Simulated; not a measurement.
# Simulated STM of V monolayer on Au(100), started ferromagnetic

Aim: Tersoff-Hamann images and vacuum spectra of V monolayer on Au(100), started ferromagnetic.

Calculated with an electronic-structure code; plane-wave DFT, PBE, built-in PAW, in the first sound run; inputs show where later runs differ.

In doubt: warnings of the run leave room for a lower electronic state, so energies may not be the lowest and differences between runs may mislead.

## 1. The structure

The cell holds 10 atoms: 8 Au and 2 V. Cell: a = 4.080 Å, b = 4.080 Å, c = 25.160 Å, α = 90.0°, β = 90.0°, γ = 90.0°. Vacuum lies along c.

As a file:

```cif
data_structure
_symmetry_space_group_name_H-M 'P 1'
_symmetry_Int_Tables_number 1
_cell_length_a 4.0800
_cell_length_b 4.0800
_cell_length_c 25.1600
_cell_angle_alpha 90.000
_cell_angle_beta 90.000
_cell_angle_gamma 90.000
_cell_volume 418.82
loop_
_atom_site_label
_atom_site_type_symbol
_atom_site_fract_x
_atom_site_fract_y
_atom_site_fract_z
_atom_site_occupancy
Au1 Au 0.00000 0.00000 0.33784 1
Au2 Au 0.50000 0.50000 0.33784 1
Au3 Au 0.00000 0.50000 0.41892 1
Au4 Au 0.50000 0.00000 0.41892 1
Au5 Au 0.00000 0.00000 0.50000 1
Au6 Au 0.50000 0.50000 0.50000 1
Au7 Au 0.00000 0.50000 0.58108 1
Au8 Au 0.50000 0.00000 0.58108 1
V9 V 0.00000 0.00000 0.66216 1
V10 V 0.50000 0.50000 0.66216 1
```

## 2. Relaxing the slab

The structure is relaxed first, because levels and dipoles at a surface follow the positions of the outer atoms.

Contents of input.yaml:

```yaml
crystal:
  lattice:
    - [4.08, 0.0, 0.0]
    - [0.0, 4.08, 0.0]
    - [0.0, 0.0, 25.16]
  atoms:
    - { symbol: Au, position: [0.0, 0.0, 0.3378378378] }
    - { symbol: Au, position: [0.5, 0.5, 0.3378378378] }
    - { symbol: Au, position: [0.0, 0.5, 0.4189189189] }
    - { symbol: Au, position: [0.5, 0.0, 0.4189189189] }
    - { symbol: Au, position: [0.0, 0.0, 0.5] }
    - { symbol: Au, position: [0.5, 0.5, 0.5] }
    - { symbol: Au, position: [0.0, 0.5, 0.5810810811] }
    - { symbol: Au, position: [0.5, 0.0, 0.5810810811] }
    - { symbol: V, position: [0.0, 0.0, 0.6621621622], spin: 3.0 }
    - { symbol: V, position: [0.5, 0.5, 0.6621621622], spin: 3.0 }
magnetization:
  spin_polarized: true
kpoints:
  mp_grid: { grid: [7, 7, 1] }
hamiltonian:
  xc: pbe
scf:
  occupations: { method: fermi_dirac, width: 0.1 }
  convergence: { dr2_threshold: 1.0e-08 }
efield:
  axis: 3
  dipole_correction: true
  ramp_position: 0.97
  ramp_width: 0.06
relax:
  f_tol: 0.015
  max_steps: 90
  constraints: [{ sites: [0, 1, 2, 3] }]
output:
  write_potential: true
  write_density: true
  volumetric_format: npy
```

The run is started by

```bash
dft run input.yaml --threads 4 --pin off --max-ram 12288MiB --backend cpu --events-out ev --progress --plain --runs-dir out
```

Numbers of over 12 decimals in the logs are rounded to 6 here.

The program printed:

```text
Engine: dft, x86_64-unknown-linux-gnu
Pseudopotentials: kind: paw
Pseudopotential: Au, paw, valence charge 19, recommended cutoff 420 eV (normal), Au.paw
Pseudopotential: V, paw, valence charge 13, recommended cutoff 420 eV (normal), V.paw
Functional definition: PBE
  parameter kappa = 0.804
  parameter beta = 0.066725
  exchange = pbe_x(kappa = kappa, mu = beta*pi^2/3)
  correlation = pbe_c(beta = beta)
Crystal: 10 atoms, lattice volume = 418.823 Å³
Basis set: ecut = 420 eV, 8173 PW (Γ), exchange–correlation on 60×60×360 points (8 copies of the dense FFT grid, shifted against one another)
Bands: 111, of which v1, the nominal top of the filled ones, is band 89 counted from 1 (88 counted from 0)
Symmetry: 16 space group operations
k-points: 10 of 49
Non-local potential: Au, projectors of the file, l = 0: 3, l = 1: 2, l = 2: 2, l = 3: 1
Non-local potential: V, projectors of the file, l = 0: 3, l = 1: 2, l = 2: 3, l = 3: 1
PAW form: soft (Blöchl's): semilocal exchange-correlation on the pseudo side does not see the compensation charge
PAW one-centre angular grid: Au, 590 points (default); XC on 64 Gauss nodes
PAW one-centre angular grid: V, 590 points (default); XC on 64 Gauss nodes
Initial density: superposition of atomic densities (neutral atoms: chi_scale 0, normalization atom)
Starting moments: Σ|m| = 6 μB on 2 of 10 sites
Initial wavefunctions: pseudopotential atomic-orbital guess
Functional: x = pbe(κ = 0.804, μ = 0.219515), c = pbe(β = 0.066725)
SCF iter   1: F=—  HF=-111017.475768 eV  |F-HF|=—  |Δ(HF+E_count)|=         —  Δρ=2.94e-2 (↑2.60e-2 ↓2.94e-2)  dr2=5.62e1  dr2_m=1.37e-1  M=5.633 μB ∫|m|=5.791 μB  β_m=1.00  ethr=3.10e-3  p=-0.000 e·Å  D=-1.25e-6 V/Å  ΔV_dip=0.00 eV  dr2_dipole=1.40e1  V_vac-E_F(+/−)=4.79/4.79 eV  ⟨swp⟩=6.4  Hψ=8678  notcnv=0  defer=48
Mixer restart at iter 1: flushing history
efield: sawtooth ramp at fractional position 0.9700 (set: `efield.ramp_position`, or a place that a band, a saddle search or an elastic batch's reference lends), width 0.0600; the density the first Hamiltonian is built on has a dipole p = -0.000 e·Å; the dipole correction subtracts the counter field D = -1.25e-6 V/Å, which shifts the + side's vacuum level by +0.00 eV against the − side's; the planar-averaged density in the ramp window peaks in size at 1.4e-5 e/Å³
preconditioner: auto → LDOS  [metal: Δε(μ)=0.017 eV  Ē_g=7.031 eV  σ=0.100 eV  W_gap=0.04  n_scr=106 (ndim 8)  ℏωp=18.0 eV  f_vac=0.537  D(μ)=9.44/eV (n_scr^D=60)]
spin=Collinear: LDOS preconditioning applied to the charge; magnetization (m = ρ↑ − ρ↓) channel mixes plain (no charge-response kernel on spin).
SCF iter   2: F=—  HF=-111015.268901 eV  |F-HF|=—  |Δ(HF+E_count)|=    2.21e0  Δρ=1.55e-2 (↑1.44e-2 ↓1.55e-2)  dr2=2.18e1  dr2_m=1.39e-2  M=5.681 μB ∫|m|=5.845 μB  β_m=0.45  ethr=3.10e-3  p=0.016 e·Å  D=6.88e-3 V/Å  ΔV_dip=-0.17 eV  dr2_dipole=5.79e0  V_vac-E_F(+/−)=4.71/4.88 eV  ⟨swp⟩=2.0  Hψ=3732  notcnv=0  defer=153
density mixer auto → msr1: a metal under ldos (density of states about μ 1.27 of a free-electron gas's, 106 screened modes)
SCF iter   3: F=—  HF=-111014.833971 eV  |F-HF|=—  |Δ(HF+E_count)|=   4.35e-1  Δρ=3.90e-3 (↑3.90e-3 ↓3.76e-3)  dr2=4.53e-1  dr2_m=1.53e-2  M=5.708 μB ∫|m|=5.868 μB  β_m=0.52  ethr=3.10e-3  p=0.033 e·Å  D=1.43e-2 V/Å  ΔV_dip=-0.36 eV  dr2_dipole=6.82e-2  V_vac-E_F(+/−)=4.59/4.95 eV  ⟨swp⟩=2.2  Hψ=3419  notcnv=0  defer=153
SCF iter   4: F=—  HF=-111015.001597 eV  |F-HF|=—  |Δ(HF+E_count)|=   1.68e-1  Δρ=1.73e-3 (↑1.73e-3 ↓1.44e-3)  dr2=3.22e-2  dr2_m=5.74e-3  M=5.688 μB ∫|m|=5.830 μB  β_m=0.66  ethr=2.54e-4  p=0.047 e·Å  D=2.04e-2 V/Å  ΔV_dip=-0.51 eV  dr2_dipole=1.65e-2  V_vac-E_F(+/−)=4.49/5.00 eV  ⟨swp⟩=2.6  Hψ=3311  notcnv=0  defer=124
SCF iter   5: F=—  HF=-111015.044472 eV  |F-HF|=—  |Δ(HF+E_count)|=         —  Δρ=2.09e-3 (↑2.09e-3 ↓1.66e-3)  dr2=1.62e-2  dr2_m=1.17e-2  M=5.523 μB ∫|m|=5.646 μB  β_m=0.66  ethr=1.81e-5  p=0.061 e·Å  D=2.62e-2 V/Å  ΔV_dip=-0.66 eV  dr2_dipole=3.86e-3  V_vac-E_F(+/−)=4.38/5.04 eV  ⟨swp⟩=2.5  Hψ=4190  notcnv=0  defer=124
SCF iter   6: F=—  HF=-111015.043031 eV  |F-HF|=—  |Δ(HF+E_count)|=   1.44e-3  Δρ=4.02e-4 (↑2.99e-4 ↓4.02e-4)  dr2=1.64e-3  dr2_m=2.01e-4  M=5.570 μB ∫|m|=5.685 μB  β_m=0.67  ethr=9.11e-6  p=0.067 e·Å  D=2.90e-2 V/Å  ΔV_dip=-0.73 eV  dr2_dipole=3.97e-5  V_vac-E_F(+/−)=4.32/5.05 eV  ⟨swp⟩=2.0  Hψ=3318  notcnv=0  defer=124
SCF iter   7: F=—  HF=-111015.043130 eV  |F-HF|=—  |Δ(HF+E_count)|=   9.91e-5  Δρ=3.61e-4 (↑3.61e-4 ↓2.83e-4)  dr2=3.29e-4  dr2_m=3.73e-4  M=5.546 μB ∫|m|=5.659 μB  β_m=0.72  ethr=9.24e-7  p=0.071 e·Å  D=3.05e-2 V/Å  ΔV_dip=-0.77 eV  dr2_dipole=7.31e-5  V_vac-E_F(+/−)=4.29/5.06 eV  ⟨swp⟩=2.2  Hψ=3830  notcnv=0  defer=124
SCF iter   8: F=—  HF=-111015.043246 eV  |F-HF|=—  |Δ(HF+E_count)|=   1.16e-4  Δρ=7.75e-5 (↑6.10e-5 ↓7.75e-5)  dr2=3.75e-5  dr2_m=9.93e-6  M=5.545 μB ∫|m|=5.656 μB  β_m=0.69  ethr=1.85e-7  p=0.072 e·Å  D=3.10e-2 V/Å  ΔV_dip=-0.78 eV  dr2_dipole=8.40e-7  V_vac-E_F(+/−)=4.27/5.05 eV  ⟨swp⟩=2.6  Hψ=3654  notcnv=0  defer=124
SCF iter   9: F=—  HF=-111015.043256 eV  |F-HF|=—  |Δ(HF+E_count)|=   1.03e-5  Δρ=4.58e-5 (↑4.58e-5 ↓3.80e-5)  dr2=8.60e-6  dr2_m=5.67e-6  M=5.539 μB ∫|m|=5.651 μB  β_m=0.73  ethr=2.11e-8  p=0.072 e·Å  D=3.13e-2 V/Å  ΔV_dip=-0.79 eV  dr2_dipole=1.19e-7  V_vac-E_F(+/−)=4.27/5.06 eV  ⟨swp⟩=3.5  Hψ=4800  notcnv=0  defer=124
SCF iter  10: F=—  HF=-111015.043259 eV  |F-HF|=—  |Δ(HF+E_count)|=   2.56e-6  Δρ=2.67e-5 (↑2.67e-5 ↓2.14e-5)  dr2=2.64e-6  dr2_m=1.96e-6  M=5.538 μB ∫|m|=5.650 μB  β_m=0.74  ethr=4.83e-9  p=0.072 e·Å  D=3.13e-2 V/Å  ΔV_dip=-0.79 eV  dr2_dipole=1.11e-7  V_vac-E_F(+/−)=4.27/5.06 eV  ⟨swp⟩=2.0  Hψ=3255  notcnv=0  defer=124
SCF iter  11: F=—  HF=-111015.043260 eV  |F-HF|=—  |Δ(HF+E_count)|=   6.51e-7  Δρ=6.09e-6 (↑6.09e-6 ↓4.60e-6)  dr2=2.97e-7  dr2_m=8.07e-8  M=5.537 μB ∫|m|=5.648 μB  β_m=0.78  ethr=1.48e-9  p=0.073 e·Å  D=3.14e-2 V/Å  ΔV_dip=-0.79 eV  dr2_dipole=1.33e-7  V_vac-E_F(+/−)=4.27/5.06 eV  ⟨swp⟩=2.4  Hψ=3837  notcnv=0  defer=124
SCF iter  12: F=—  HF=-111015.043260 eV  |F-HF|=—  |Δ(HF+E_count)|=   1.60e-7  Δρ=4.98e-6 (↑4.98e-6 ↓3.79e-6)  dr2=2.64e-7  dr2_m=6.29e-8  M=5.536 μB ∫|m|=5.648 μB  β_m=0.75  ethr=1.67e-10  p=0.073 e·Å  D=3.14e-2 V/Å  ΔV_dip=-0.79 eV  dr2_dipole=9.37e-8  V_vac-E_F(+/−)=4.27/5.06 eV  ⟨swp⟩=2.2  Hψ=3614  notcnv=0  defer=124
[...]
SCF iter   8: F=—  HF=-111015.337259 eV  |F-HF|=—  |Δ(HF+E_count)|=   2.57e-6  Δρ=2.72e-5 (↑2.72e-5 ↓1.41e-5)  dr2=4.24e-6  dr2_m=1.13e-6  M=5.563 μB ∫|m|=5.673 μB  β_m=0.83  ethr=1.36e-8  p=0.083 e·Å  D=3.58e-2 V/Å  ΔV_dip=-0.90 eV  dr2_dipole=3.35e-7  V_vac-E_F(+/−)=4.15/5.05 eV  ⟨swp⟩=2.0  Hψ=3325  notcnv=0  defer=107
SCF iter   9: F=—  HF=-111015.337260 eV  |F-HF|=—  |Δ(HF+E_count)|=   5.92e-7  Δρ=1.04e-5 (↑1.04e-5 ↓8.14e-6)  dr2=1.95e-6  dr2_m=2.50e-7  M=5.563 μB ∫|m|=5.674 μB  β_m=0.76  ethr=2.38e-9  p=0.083 e·Å  D=3.58e-2 V/Å  ΔV_dip=-0.90 eV  dr2_dipole=8.27e-7  V_vac-E_F(+/−)=4.15/5.05 eV  ⟨swp⟩=2.2  Hψ=3572  notcnv=0  defer=107
SCF iter  10: F=—  HF=-111015.337260 eV  |F-HF|=—  |Δ(HF+E_count)|=   2.30e-7  Δρ=4.28e-6 (↑3.35e-6 ↓4.28e-6)  dr2=4.02e-7  dr2_m=4.11e-8  M=5.564 μB ∫|m|=5.675 μB  β_m=0.73  ethr=1.09e-9  p=0.083 e·Å  D=3.58e-2 V/Å  ΔV_dip=-0.90 eV  dr2_dipole=1.46e-7  V_vac-E_F(+/−)=4.15/5.05 eV  ⟨swp⟩=2.0  Hψ=3199  notcnv=0  defer=106
SCF iter  11: F=—  HF=-111015.337260 eV  |F-HF|=—  |Δ(HF+E_count)|=   1.50e-7  Δρ=2.09e-6 (↑1.76e-6 ↓2.09e-6)  dr2=8.45e-8  dr2_m=8.78e-9  M=5.565 μB ∫|m|=5.676 μB  β_m=0.67  ethr=2.26e-10  p=0.083 e·Å  D=3.58e-2 V/Å  ΔV_dip=-0.90 eV  dr2_dipole=3.26e-8  V_vac-E_F(+/−)=4.15/5.05 eV  ⟨swp⟩=2.1  Hψ=3305  notcnv=0  defer=106
SCF iter  12: F=—  HF=-111015.337260 eV  |F-HF|=—  |Δ(HF+E_count)|=   1.32e-8  Δρ=8.04e-7 (↑7.83e-7 ↓8.04e-7)  dr2=1.36e-8  dr2_m=9.23e-10  M=5.565 μB ∫|m|=5.676 μB  β_m=0.65  ethr=4.75e-11  p=0.083 e·Å  D=3.59e-2 V/Å  ΔV_dip=-0.90 eV  dr2_dipole=1.95e-10  V_vac-E_F(+/−)=4.15/5.05 eV  ⟨swp⟩=2.0  Hψ=3182  notcnv=0  defer=106
SCF iter  13: F=—  HF=-111015.337260 eV  |F-HF|=—  |Δ(HF+E_count)|=   6.98e-9  Δρ=4.04e-7 (↑4.04e-7 ↓3.02e-7)  dr2=5.32e-9  dr2_m=2.66e-10  M=5.565 μB ∫|m|=5.676 μB  β_m=0.72  ethr=7.64e-12  p=0.083 e·Å  D=3.59e-2 V/Å  ΔV_dip=-0.90 eV  dr2_dipole=2.43e-9  V_vac-E_F(+/−)=4.15/5.05 eV  ⟨swp⟩=2.1  Hψ=3463  notcnv=0  defer=106
SCF iter  14: F=-111015.337260 eV  HF=-111015.337260 eV  |F-HF|=3.32e-9  |Δ(HF+E_count)|=   3.48e-9  Δρ=3.50e-7 (↑3.50e-7 ↓1.36e-7)  dr2=2.75e-9  dr2_m=9.81e-11  M=5.565 μB ∫|m|=5.676 μB  ethr=2.99e-12  p=0.083 e·Å  D=3.58e-2 V/Å  ΔV_dip=-0.90 eV  dr2_dipole=5.15e-10  V_vac-E_F(+/−)=4.15/5.05 eV  ⟨swp⟩=6.2  Hψ=12695  notcnv=0
SCF 3 converged in 14 iterations: F = -111015.337260 eV  dr2 = 2.75e-9
relax step   3: F+E_penalty+E_count = -111015.33726008 eV  Δ(F+E_penalty+E_count) = -2.713e-2 eV  max|allowed force component| = 1.434e-2 eV/Å  Δτ_max = 0.1145 Å  (14 SCF iters, accepted)
NSCF: frozen V_eff on 10 k-points
the band table was solved once a step of the walk had ended and its energy, with any forces and stress, was formed, with the checks that follow a solve (11139 applications of the Hamiltonian). They found nothing against the state; the energy, forces and stress were not computed again (output.eigenvalues in the input reference)
WARN: The output density's exchange-correlation potential varies sharply where the density is thin. Do not read a vacuum level from v_tot or v_xc, or from such a field of the output density. On a cell that repeats whose density bears no net charge and no dipole along the vacuum's axis use v_es (v_loc + v_h of the components); under efield.dipole_correction with no amplitude use v_es + v_field, which holds any externa [...]
WARN: an SCF from antiferromagnetic starting moments (0.00, 0.00, 0.00, 0.00, 0.00, 0.00, 0.00, 0.00, -3.00, 3.00 Bohr magnetons, atom by atom) was not made, by what the run has read of turns of its moments that order reads lower: the deck asks for what bars it, or types moments that do (magnetization.spin_polarized, in the input reference, names some of the keys), or the run goes by scf.lower_state_search: light, the default, which as a rule tries one only behind a close that has lost an order of both signs, or on which an open d or half-filled 4f shell of a PAW file has lost a moment that was set nearer to Hund's than to what is left; [rest of the remark cut]
SCF converged after 14 iterations
Magnetization: 5.5651 μB (91.7825 up, 86.2175 down)
Absolute magnetization: 5.6801 μB (∫|ρ↑−ρ↓|, with the PAW one-centre terms)
Spin contamination: 0.1892 ħ² per cell (⟨S²⟩ above its minimum at these occupations)
Per-site moments (μB) at R_I (Å): [(0.00353898, 1.190061), (0.00353898, 1.190061), (0.0027873, 1.190061), (0.0027873, 1.190061), (0.000230067, 1.190061), (0.000230067, 1.190061), (0.044768, 1.129370), (0.044768, 1.129370), (2.169437, 1.129370), (2.169437, 1.129370)]
Free energy (F): -111015.337260 eV
Harris-Foulkes:  -111015.337260 eV  (|F-HF|=3.32e-9)
Internal energy: -111015.092229 eV  (E = F + TS)
E sigma→0 (E₀):  -111015.214744 eV
Entropy (-TS):   -0.245031 eV (-24.503 meV/atom)
Fermi energy:    5.115291 eV
Dipole field:    D = 0.035868 V/Å  (p = 0.083019 e·Å, saw-weighted, corrected)
Work function:   Φ+ = 4.1505 eV   Φ− = 5.0529 eV
Levels:          The Fermi level and band energies are counted from a zero that moves with the ramp; work functions are not
--- Per-component energies (eV) ---
  E_band       = -4593.933371
  E_kinetic    = 5499.859585
  E_local      = -281832.854262  (includes V_loc(G=0)·N_el)
  E_nonlocal   = 509.017660
  E_hartree    = 138522.839371
  E_xc         = -2078.013023
  E_vxc        = -2522.947809  (∫ρ·V_xc dr)
  E_paw        = -79882.930066  (= ΣΔE_a)
  E_vpaw       = -3293.892838  (= ΣTr[D̂ρ^β])
  E_aug_tail   = 0.012047  (compensation charges beyond the density's cutoff)
  E_efield     = 0.001489  (sawtooth field / dipole correction)
  E_vefield    = 1.197524  (∫n·V_field dr)
  E_ewald      = 108246.974970
  E_smearing   = -0.245031  (= −TS)
  E_closure    = 0.000000  (closes the sum)
  Σ components = -111015.337260   (vs F -111015.337260, Δ=0.00e0)
--- Forces (eV/Å), atoms counted from 1 ---
  atom   1  Au     0.00000000     0.00000000    -0.30249891
  atom   2  Au     0.00000000     0.00000000    -0.30249891
  atom   3  Au     0.00000000     0.00000000     0.30586296
  atom   4  Au     0.00000000     0.00000000     0.30586296
  atom   5  Au     0.00000000     0.00000000     0.00430106
  atom   6  Au     0.00000000     0.00000000     0.00430106
  atom   7  Au    -0.00000000     0.00000000     0.00666106
  atom   8  Au    -0.00000000    -0.00000000     0.00666106
  atom   9  V      0.00000000     0.00000000    -0.01434237
  atom  10  V      0.00000000     0.00000000    -0.01434237
  max |Σ_I F_I| component: 3.24e-5 eV/Å
--- Band table (eV; the first three rows and the last of 20) ---
  k-point 0 ↑: bands = [... 85 lower, 4.0022, 4.1075, 4.2963, 4.2963, 4.7301, 5.2613, 5.4961, 5.4961, ... 18 higher]
  k-point 1 ↑: bands = [... 85 lower, 3.6876, 4.0853, 4.1380, 4.4742, 4.6461, 5.1883, 5.4581, 5.7510, ... 18 higher]
  k-point 2 ↑: bands = [... 85 lower, 3.6404, 3.7336, 4.2431, 4.4185, 4.6160, 4.8753, 4.9979, 5.2843, ... 18 higher]
  k-point 9 ↓: bands = [... 85 lower, 4.9050, 4.9728, 5.1745, 5.5104, 5.6873, 5.6920, 5.7426, 5.9498, ... 18 higher]
--- Relaxed structure (3 steps of the walk, 3 accepted, 0 SCFs on fresh bases) ---
  F+E_penalty+E_count = -111015.33726008 eV   max|allowed force component| = 1.434e-2 eV/Å
  atoms:
    - { symbol: Au, position: [0.0, 0.0, 0.3378378378] }
    - { symbol: Au, position: [0.5, 0.5, 0.3378378378] }
    - { symbol: Au, position: [0.0, 0.5, 0.4189189189] }
    - { symbol: Au, position: [0.5, 0.0, 0.4189189189] }
    - { symbol: Au, position: [0, 0, 0.504312] }
    - { symbol: Au, position: [0.5, 0.5, 0.504312] }
    - { symbol: Au, position: [0, 0.5, 0.591699] }
    - { symbol: Au, position: [0.5, 0, 0.591699] }
    - { symbol: V, position: [0, 0, 0.664275] }
    - { symbol: V, position: [0.5, 0.5, 0.664275] }
```

Wall time 65 s (4 threads of Intel Xeon 6975P-C (Granite Rapids), shared host); peak memory 1.6 GiB; 4.1 min of CPU time.

Step by step:

| step | energy less that of the first step (eV) | largest force component (eV/Å) |
| --- | --- | --- |
| 1 | 0.0000 | 1.2583 |
| 2 | -0.2669 | 0.2732 |
| 3 | -0.2940 | 0.0143 |

The run keeps the 16 symmetry operations that it works with, so distortions that break them were not tested.

The atoms that moved most (Å):

| atom | dx | dy | dz | length |
| --- | --- | --- | --- | --- |
| Au7 | 0.000 | 0.000 | 0.267 | 0.267 |
| Au8 | 0.000 | 0.000 | 0.267 | 0.267 |
| Au5 | 0.000 | 0.000 | 0.108 | 0.108 |
| Au6 | 0.000 | 0.000 | 0.108 | 0.108 |
| V10 | 0.000 | 0.000 | 0.053 | 0.053 |
| V9 | 0.000 | 0.000 | 0.053 | 0.053 |

The relaxed structure:

```cif
data_structure
_symmetry_space_group_name_H-M 'P 1'
_symmetry_Int_Tables_number 1
_cell_length_a 4.0800
_cell_length_b 4.0800
_cell_length_c 25.1600
_cell_angle_alpha 90.000
_cell_angle_beta 90.000
_cell_angle_gamma 90.000
_cell_volume 418.82
loop_
_atom_site_label
_atom_site_type_symbol
_atom_site_fract_x
_atom_site_fract_y
_atom_site_fract_z
_atom_site_occupancy
Au1 Au 0.00000 0.00000 0.33784 1
Au2 Au 0.50000 0.50000 0.33784 1
Au3 Au 0.00000 0.50000 0.41892 1
Au4 Au 0.50000 0.00000 0.41892 1
Au5 Au 0.00000 0.00000 0.50431 1
Au6 Au 0.50000 0.50000 0.50431 1
Au7 Au 0.00000 0.50000 0.59170 1
Au8 Au 0.50000 0.00000 0.59170 1
V9 V 0.00000 0.00000 0.66428 1
V10 V 0.50000 0.50000 0.66428 1
```

Numbers from this step:

* energy at zero smearing: -111015.2147 eV
* total moment: 5.565 μB
* work function, upper face: 4.150 eV
* work function, lower face: 5.053 eV
* dipole along the normal: 0.08302 e·Å
* step between the vacuum levels: -0.9025 eV

Site moment by atom:

| atom | site moment (μB) |
| --- | --- |
| Au1 | 0.00 |
| Au2 | 0.00 |
| Au3 | 0.00 |
| Au4 | 0.00 |
| Au5 | 0.00 |
| Au6 | 0.00 |
| Au7 | 0.04 |
| Au8 | 0.04 |
| V9 | 2.17 |
| V10 | 2.17 |

The relaxation took 3 steps and lowered the energy by 0.29 eV; the largest force on the free atoms ends at 0.014 eV/Å.

The work function of the upper face is 4.15 eV.

[end of part 1 of 4]

[Logs are printed without paths, hosts, clocks, repeated set-up lines and the standing remarks that a program may print on its own settings, such as how far it seeks lower states.]

[Hosts, paths, dates, database ids (printed as entryN), source tags and the programs' standing remarks are cut or masked in the printed files.]
